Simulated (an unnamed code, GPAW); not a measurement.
**Cutoff, mesh and smearing for Te/Nb(110)**

Wanted: a convergence study on the slab Te/Nb(110).

Calculated with GPAW 26.7.0 and the unnamed code; unnamed-code plane waves; slab in vacuum with a dipole correction, relaxation, in the first sound run; inputs show where later runs differ.

This is a report of a sequence of runs, with most program output left out.

### 1. The structure

The cell holds 5 atoms: 4 Nb and 1 Te. Cell: a = 2.858 Å, b = 2.858 Å, c = 27.746 Å, α = 90.0°, β = 90.0°, γ = 70.5°. Vacuum lies along c.

Structure file:

```cif
data_structure
_symmetry_space_group_name_H-M 'P 1'
_symmetry_Int_Tables_number 1
_cell_length_a 2.8579
_cell_length_b 2.8579
_cell_length_c 27.7458
_cell_angle_alpha 90.000
_cell_angle_beta 90.000
_cell_angle_gamma 70.529
_cell_volume 213.65
loop_
_atom_site_label
_atom_site_type_symbol
_atom_site_fract_x
_atom_site_fract_y
_atom_site_fract_z
_atom_site_occupancy
Nb1 Nb 0.00000 0.00000 0.32437 1
Nb2 Nb 0.50000 0.50000 0.40847 1
Nb3 Nb 0.00000 0.00000 0.49258 1
Nb4 Nb 0.50000 0.50000 0.57668 1
Te5 Te 0.84000 0.84000 0.67563 1
```

### 2. Relaxing the atoms

The atoms are relaxed first, since the surface dipole, and with it the work function, follows the positions of the outer layers. The lowest 2 atoms are held at bulk positions and keep their forces.

input.yaml

```yaml
crystal:
  lattice:
    - [2.3334523779, -1.65, 0.0]
    - [2.3334523779, 1.65, 0.0]
    - [0.0, 0.0, 27.7458029992]
  atoms:
    - { symbol: Nb, position: [0.0, 0.0, 0.3243733836] }
    - { symbol: Nb, position: [0.5, 0.5, 0.4084744773] }
    - { symbol: Nb, position: [0.0, 0.0, 0.492575571] }
    - { symbol: Nb, position: [0.5, 0.5, 0.5766766647] }
    - { symbol: Te, position: [0.84, 0.84, 0.6756266164] }
kpoints:
  mp_grid: { grid: [12, 12, 1] }
hamiltonian:
  xc: pbe
scf:
  occupations: { method: fermi_dirac, width: 0.1 }
efield:
  axis: 3
  dipole_correction: true
  ramp_width: 0.05
relax:
  f_tol: 0.02
  max_steps: 60
  constraints: [{ sites: [0, 1] }]
output:
  write_potential: true
  write_density: true
  volumetric_format: npy
```

On the command line:

```console
> dft run input.yaml --threads 4 --pin off --max-ram 8192MiB --backend cpu --events-out ev --progress --plain --runs-dir out
```

Wall time 22 s (4 threads of AMD EPYC 9R14 (Zen 4), shared host); peak memory 0.76 GiB.

The steps of the relaxation:

```csv
step,energy less that of the first step (eV),largest force component (eV/Å)
1,0.0000,0.8575
2,-0.1600,0.2452
3,-0.1716,0.1798
4,-0.1800,0.0435
5,-0.1805,0.0049
```

The run keeps the 2 symmetry operations that it works with, so distortions that break them were not tested.

The atoms that moved most (Å):

```csv
atom,dx,dy,dz,length
Te5,0.120,0.000,-0.337,0.358
Nb4,0.027,0.000,0.018,0.032
Nb3,0.009,0.000,0.003,0.009
```

The relaxed structure:

```xyz
5
Lattice="2.3335 -1.6500 0.0000 2.3335 1.6500 0.0000 0.0000 0.0000 27.7458" Properties=species:S:1:pos:R:3
Nb    0.0000    0.0000    9.0000
Nb    2.3335    0.0000   11.3335
Nb    0.0088    0.0000   13.6700
Nb    2.3601    0.0000   16.0181
Te    4.0403    0.0000   18.4087
```

This step gave:

| Quantity | Value |
| --- | --- |
| free energy | -25187.6651 eV |
| smearing term TS | 0.1718 eV |
| symmetry operations | 2 |
| upper work function | 3.213 eV |
| lower work function | 4.555 eV |
| dipole along the normal | 0.05708 e·Å |
| dipole field | 0.04834 V/Å |
| vacuum level above | 8.879 eV |
| vacuum level below | 10.22 eV |

The electrostatic potential energy of an electron (with the applied field's), less the Fermi level, planar mean oscillates, so the rows of the table below give means over windows of 2.31 Å about each position, cut where the curve ends. Its maxima inside the range that stand out by 2 % of the span (Å: eV): 2.2: 4.55, 10.1: -1.20, 12.6: -1.23, 14.9: -1.00, 17.2: -2.40, 18.4: -2.71. Its minima: 9.0: -21.8, 11.3: -21.5, 13.7: -21.5, 16.0: -22.0, 17.8: -8.00, 18.9: -7.55.

Table of electrostatic potential energy of an electron (with the applied field's), less the Fermi level, planar mean by z; means over each step:

```csv
z (Å),"electrostatic potential energy of an electron (with the applied field's), less the Fermi level, planar mean (eV)"
1.16,4.45
3.46,4.55
5.77,4.44
8.08,-6.73
10.39,-10.9
12.70,-10.8
15.01,-10.8
17.32,-7.47
19.63,-1.11
21.94,3.20
24.25,3.21
26.56,3.28
```

The valence density, planar mean oscillates, so the rows of the table below give means over windows of 2.31 Å about each position, cut where the curve ends. Its maxima inside the range that stand out by 2 % of the span (Å: e/Å³): 9.0: 1.29, 11.3: 1.28, 13.7: 1.28, 16.0: 1.30, 18.4: 1.93. Its minima: 10.1: 0.263, 12.6: 0.261, 14.9: 0.260, 17.2: 0.252.

The valence density, planar mean by z; means over each step:

z (Å), valence density, planar mean (e/Å³) and a bar:
```
     3.46       0.00 
     5.77       0.00 
     8.08       0.49 ###################
    10.39       0.72 ###########################
    12.70       0.72 ###########################
    15.01       0.71 ###########################
    17.32       0.79 ##############################
    19.63       0.39 ###############
    21.94       0.00 
    24.25       0.00
```

The relaxation lowered the energy of the cell by 0.180 eV.

### 3. Plane waves, PBE

With the geometry fixed, the planar mean of the potential gives the vacuum level on each side.

This step: GPAW, PAW setups; slab in vacuum (GPAW 26.7.0).

run.py

```python
import json
import numpy as np
from ase import Atoms
from gpaw import GPAW, PW

slab = Atoms(
    ['Nb', 'Nb', 'Nb', 'Nb', 'Te'],
    positions=[
        [0.00000, 0.00000, 9.00000],
        [2.33345, 0.00000, 11.33345],
        [0.00875, -0.00000, 13.66998],
        [2.36015, -0.00000, 16.01808],
        [4.04027, 0.00000, 18.40866]],
    cell=[[2.33345, -1.65, 0.0], [2.33345, 1.65, 0.0], [0.0, 0.0, 27.7458]],
    pbc=[True, True, False])

slab.calc = GPAW(mode=PW(400), xc='PBE', kpts={'size': (12, 12, 1), 'gamma': True},
                 occupations={'name': 'fermi-dirac', 'width': 0.1}, nbands='140%',
                 convergence={'density': 1e-05}, maxiter=200,
                 poissonsolver={'dipolelayer': 'xy'},
                 symmetry={'tolerance': 1e-3}, txt='slab.txt')
result = {}
energy = slab.get_potential_energy()
fermi = slab.calc.get_fermi_level()
v = slab.calc.get_electrostatic_potential().mean((0, 1)) - fermi
n = slab.calc.get_pseudo_density().mean((0, 1))
L = slab.cell[2, 2]
z = np.arange(len(v)) * L / len(v)
low, high = slab.positions[:, 2].min(), slab.positions[:, 2].max()
below, above = np.interp([low - 6.8, high + 6.8], z, v)
slopes = [np.interp(x, z, np.gradient(v, z)) for x in (low - 6.8, high + 6.8)]
eps = np.array([[slab.calc.get_eigenvalues(k, s) for k in range(len(slab.calc.get_ibz_k_points()))]
                for s in range(slab.calc.get_number_of_spins())]) - fermi
top, bottom = eps[eps < 0].max(), eps[eps > 0].min()
dipole = slab.get_dipole_moment()[2]
print(f'energy {energy:.4f} eV, Fermi level {fermi:.4f} eV, dipole {dipole:.5f} e A')
print(f'potential 6.8 A off the faces, from the Fermi level: lower {below:.4f} eV, upper {above:.4f} eV')
print(f'slope of the potential there: lower {slopes[0]:.5f}, upper {slopes[1]:.5f} eV/A')
print(f'nearest levels on the mesh: {top:.4f} and {bottom:.4f} eV')
print('magnetic moment', round(slab.get_magnetic_moment(), 3))
result.update(energy=energy, fermi=fermi, dipole=dipole, below=below, above=above, slopes=slopes, edges=[top, bottom],
              z=z.tolist(), v=v.tolist(), n=n.tolist(), positions=slab.positions.tolist(),
              forces=slab.get_forces(apply_constraint=False).tolist(), moments=slab.get_magnetic_moments().tolist())
json.dump(result, open('result.json', 'w'))
```

On the command line:

```console
> OMP_NUM_THREADS=1 OPENBLAS_NUM_THREADS=1 python run.py
```

Numbers from this step:

- dipole along the normal: 0.05646 e·Å
- levels nearest the Fermi level on the mesh: -0.003528, 0.01222 eV from the Fermi level
- upper work function: 3.223 eV
- lower work function: 4.557 eV

The electrostatic potential energy of an electron (without an applied field's), less the Fermi level, planar mean oscillates, so the rows of the table below give means over windows of 2.38 Å about each position, cut where the curve ends. Its maxima inside the range that stand out by 2 % of the span (Å: eV): 10.2: -1.11, 12.5: -1.12, 14.8: -0.934, 17.2: -2.42. Its minima: 9.0: -25.2, 11.4: -24.9, 13.7: -25.0, 16.0: -25.4, 18.4: -32.1.

Table of electrostatic potential energy of an electron (without an applied field's), less the Fermi level, planar mean by z; means over each step:

```csv
z (Å),"electrostatic potential energy of an electron (without an applied field's), less the Fermi level, planar mean (eV)"
1.19,4.50
3.57,4.56
5.95,4.38
8.33,-9.32
10.71,-11.4
13.09,-11.3
15.47,-11.5
17.85,-14.6
20.23,1.01
22.61,3.22
24.99,3.22
27.37,3.27
```

The pseudo valence density, planar mean oscillates, so the rows of the table below give means over windows of 1 Å about each position, cut where the curve ends. Its maxima inside the range that stand out by 2 % of the span (Å: e/Å³): 9.1: 1.50, 11.3: 1.54, 13.7: 1.56, 16.0: 1.58, 17.8: 0.421, 18.9: 0.416. Its minima: 10.2: 0.261, 12.6: 0.261, 14.7: 0.265, 17.1: 0.250, 18.4: 0.135.

The pseudo valence density, planar mean by z; means over each step:

```csv
z (Å),"pseudo valence density, planar mean (e/Å³)"
4,2.6e-5
5,2.7e-4
6,0.00258
7,0.0229
8,0.238
9,1.16
10,0.367
11,0.985
12,0.603
13,0.604
14,0.984
15,0.359
16,1.16
17,0.355
18,0.318
19,0.308
20,0.0619
21,0.00374
22,2.0e-4
23,1.2e-5
```

Force by atom:

```csv
atom,x (eV/Å),y (eV/Å),z (eV/Å),size
Nb1,0.016,0.000,0.313,0.314
Nb2,-0.015,0.000,-0.277,0.278
Nb3,-0.004,0.000,0.004,0.005
Nb4,0.009,0.000,0.023,0.025
Te5,-0.007,0.000,-0.063,0.063
```

The potential is flat to 2.5e-5 eV/Å where it is read, so the vacuum is wide enough. The geometry is the other program's minimum; here the largest force on a free atom is 0.063 eV/Å.

### 4. Cutoff 200

The cutoff limits how sharply the smooth valence waves can vary, which tells mostly near the atoms.

Edit run.py of step 3 so:

```diff
@@ -16,3 +16,3 @@
 
-slab.calc = GPAW(mode=PW(400), xc='PBE', kpts={'size': (12, 12, 1), 'gamma': True},
+slab.calc = GPAW(mode=PW(200), xc='PBE', kpts={'size': (12, 12, 1), 'gamma': True},
                  occupations={'name': 'fermi-dirac', 'width': 0.1}, nbands='140%',
```

The run finished. A setting was moved off its sound value on purpose, so it serves as a test and not as the result.

The fault put into the input: a cutoff under that of the base run: the energy of the cell lies 1.9 eV from the base value (ecut = 200).

Side by side:

```csv
quantity,this run,sound run,difference
dipole along the normal (e·Å),0.056221,0.056463,-2.4e-4
upper work function (eV),3.2213,3.2229,-0.00153
lower work function (eV),4.5635,4.5574,0.00611
```

### 5. Cutoff 300

Edit run.py of step 4 so:

```diff
@@ -16,3 +16,3 @@
 
-slab.calc = GPAW(mode=PW(200), xc='PBE', kpts={'size': (12, 12, 1), 'gamma': True},
+slab.calc = GPAW(mode=PW(300), xc='PBE', kpts={'size': (12, 12, 1), 'gamma': True},
                  occupations={'name': 'fermi-dirac', 'width': 0.1}, nbands='140%',
```

The run finished. A setting was moved off its sound value on purpose, so it serves as a test and not as the result.

The fault put into the input: a cutoff under that of the base run: the energy of the cell lies 0.34 eV from the base value (ecut = 300).

The two runs compared:

```csv
quantity,this run,sound run,difference
dipole along the normal (e·Å),0.056645,0.056463,1.8e-4
upper work function (eV),3.2220,3.2229,-8.4e-4
lower work function (eV),4.5603,4.5574,0.00285
```

### 6. Cutoff 700: ecut = 700

Edit run.py of step 5 so:

```diff
@@ -16,3 +16,3 @@
 
-slab.calc = GPAW(mode=PW(300), xc='PBE', kpts={'size': (12, 12, 1), 'gamma': True},
+slab.calc = GPAW(mode=PW(700), xc='PBE', kpts={'size': (12, 12, 1), 'gamma': True},
                  occupations={'name': 'fermi-dirac', 'width': 0.1}, nbands='140%',
```

This step gave:

```yaml
dipole_along_the_normal: 0.05642 e·Å
levels_nearest_the_fermi_level_on_the_mesh: -0.003478, 0.01258 eV from the Fermi level
upper_work_function: 3.224 eV
```

The electrostatic potential energy of an electron (without an applied field's), less the Fermi level, planar mean oscillates, so the rows of the table below give means over windows of 2.38 Å about each position, cut where the curve ends. Its maxima inside the range that stand out by 2 % of the span (Å: eV): 10.1: -1.12, 12.5: -1.09, 14.8: -0.941, 17.2: -2.39. Its minima: 9.0: -25.1, 11.3: -24.6, 13.6: -24.9, 16.0: -25.4, 18.4: -32.1.

Table of electrostatic potential energy of an electron (without an applied field's), less the Fermi level, planar mean by z; means over each step:

```csv
z (Å),"electrostatic potential energy of an electron (without an applied field's), less the Fermi level, planar mean (eV)"
1.19,4.50
3.57,4.56
5.95,4.38
8.33,-9.32
10.71,-11.4
13.09,-11.3
15.47,-11.5
17.85,-14.6
20.23,1.02
22.61,3.22
24.99,3.22
27.37,3.28
```

The pseudo valence density, planar mean oscillates, so the rows of the table below give means over windows of 1 Å about each position, cut where the curve ends. Its maxima inside the range that stand out by 2 % of the span (Å: e/Å³): 9.0: 1.56, 11.3: 1.52, 13.6: 1.56, 16.0: 1.58, 17.9: 0.431, 18.9: 0.418. Its minima: 10.1: 0.262, 12.5: 0.258, 14.9: 0.262, 17.1: 0.250, 18.4: 0.135.

Table of pseudo valence density, planar mean by z; means over each step:

```csv
z (Å),"pseudo valence density, planar mean (e/Å³)"
4,2.6e-5
5,2.7e-4
6,0.00256
7,0.0225
8,0.233
9,1.17
10,0.356
11,0.988
12,0.602
13,0.596
14,0.993
15,0.350
16,1.18
17,0.348
18,0.317
19,0.311
20,0.0609
21,0.00357
22,2.0e-4
23,1.2e-5
```

Force by atom:

```csv
atom,x (eV/Å),y (eV/Å),z (eV/Å),size
Nb1,0.016,0.000,0.314,0.315
Nb2,-0.015,0.000,-0.277,0.277
Nb3,-0.004,0.000,0.003,0.005
Nb4,0.009,0.000,0.026,0.027
Te5,-0.007,0.000,-0.066,0.066
```

The upper face's work function is 3.224 eV, against 3.223 eV in the first plane-wave PBE run at this geometry.

### 7. K mesh 4×4

The mesh in the plane samples the bands: a metal's Fermi level needs it dense, and band edges must lie on it.

Edit run.py of step 6 so:

```diff
@@ -16,3 +16,3 @@
 
-slab.calc = GPAW(mode=PW(700), xc='PBE', kpts={'size': (12, 12, 1), 'gamma': True},
+slab.calc = GPAW(mode=PW(400), xc='PBE', kpts={'size': (4, 4, 1), 'gamma': True},
                  occupations={'name': 'fermi-dirac', 'width': 0.1}, nbands='140%',
```

The run finished with changed settings (kpts = [4, 4]); it serves as a test.

Side by side:

```csv
quantity,this run,sound run,difference
dipole along the normal (e·Å),0.054227,0.056463,-0.00224
upper work function (eV),3.3637,3.2229,0.141
lower work function (eV),4.6457,4.5574,0.0883
```

The two runs differ clearly in the upper work function: 3.36 eV against 3.22 eV.

### 8. K mesh 7×7

Edit run.py of step 7 so:

```diff
@@ -16,3 +16,3 @@
 
-slab.calc = GPAW(mode=PW(400), xc='PBE', kpts={'size': (4, 4, 1), 'gamma': True},
+slab.calc = GPAW(mode=PW(400), xc='PBE', kpts={'size': (7, 7, 1), 'gamma': True},
                  occupations={'name': 'fermi-dirac', 'width': 0.1}, nbands='140%',
```

The run finished with changed settings (kpts = [7, 7]); it serves as a test.

The two runs compared:

```csv
quantity,this run,sound run,difference
dipole along the normal (e·Å),0.055648,0.056463,-8.1e-4
upper work function (eV),3.2425,3.2229,0.0196
lower work function (eV),4.5579,4.5574,4.7e-4
```

### 9. K mesh 18×18: kpts = [18, 18]

Edit run.py of step 8 so:

```diff
@@ -16,3 +16,3 @@
 
-slab.calc = GPAW(mode=PW(400), xc='PBE', kpts={'size': (7, 7, 1), 'gamma': True},
+slab.calc = GPAW(mode=PW(400), xc='PBE', kpts={'size': (18, 18, 1), 'gamma': True},
                  occupations={'name': 'fermi-dirac', 'width': 0.1}, nbands='140%',
```

This step gave:

```yaml
dipole_along_the_normal: 0.05637 e·Å
levels_nearest_the_fermi_level_on_the_mesh: -1.87e-4, 0.004380 eV from the Fermi level
upper_work_function: 3.229 eV
lower_work_function: 4.561 eV
```

The upper face's work function is 3.229 eV, against 3.223 eV in the first plane-wave PBE run at this geometry.

### 10. Scheme Fermi-Dirac, smearing 0.01

Smearing changes the occupations near the Fermi level, and with them the level itself. Smearing helps the SCF of a metal converge, but it blurs occupations at band edges near the Fermi level.

Edit run.py of step 9 so:

```diff
@@ -16,4 +16,4 @@
 
-slab.calc = GPAW(mode=PW(400), xc='PBE', kpts={'size': (18, 18, 1), 'gamma': True},
-                 occupations={'name': 'fermi-dirac', 'width': 0.1}, nbands='140%',
+slab.calc = GPAW(mode=PW(400), xc='PBE', kpts={'size': (12, 12, 1), 'gamma': True},
+                 occupations={'name': 'fermi-dirac', 'width': 0.01}, nbands='140%',
                  convergence={'density': 1e-05}, maxiter=200,
```

Numbers from this step:

| Quantity | Value |
| --- | --- |
| dipole along the normal | 0.05639 e·Å |
| levels nearest the Fermi level on the mesh | -0.001158, 0.001972 eV from the Fermi level |
| upper work function | 3.243 eV |
| lower work function | 4.576 eV |

The electrostatic potential energy of an electron (without an applied field's), less the Fermi level, planar mean oscillates, so the rows of the table below give means over windows of 2.38 Å about each position, cut where the curve ends. Its maxima inside the range that stand out by 2 % of the span (Å: eV): 10.2: -1.11, 12.5: -1.07, 14.8: -0.896, 17.2: -2.39. Its minima: 9.0: -25.2, 11.4: -24.8, 13.7: -25.0, 16.0: -25.3, 18.4: -32.1.

Table of electrostatic potential energy of an electron (without an applied field's), less the Fermi level, planar mean by z; means over each step:

```csv
z (Å),"electrostatic potential energy of an electron (without an applied field's), less the Fermi level, planar mean (eV)"
1.19,4.52
3.57,4.58
5.95,4.40
8.33,-9.31
10.71,-11.4
13.09,-11.3
15.47,-11.5
17.85,-14.6
20.23,1.03
22.61,3.24
24.99,3.24
27.37,3.29
```

The upper face's work function is 3.243 eV, against 3.223 eV in the first plane-wave PBE run at this geometry.

(Part 1 of 2 ends here.)

[Logs are printed without paths, hosts, clocks, repeated set-up lines and the standing remarks that a program may print on its own settings, such as how far it seeks lower states.]

[Hosts, paths, dates, database ids (printed as entryN), source tags and the programs' standing remarks are cut or masked in the printed files.]
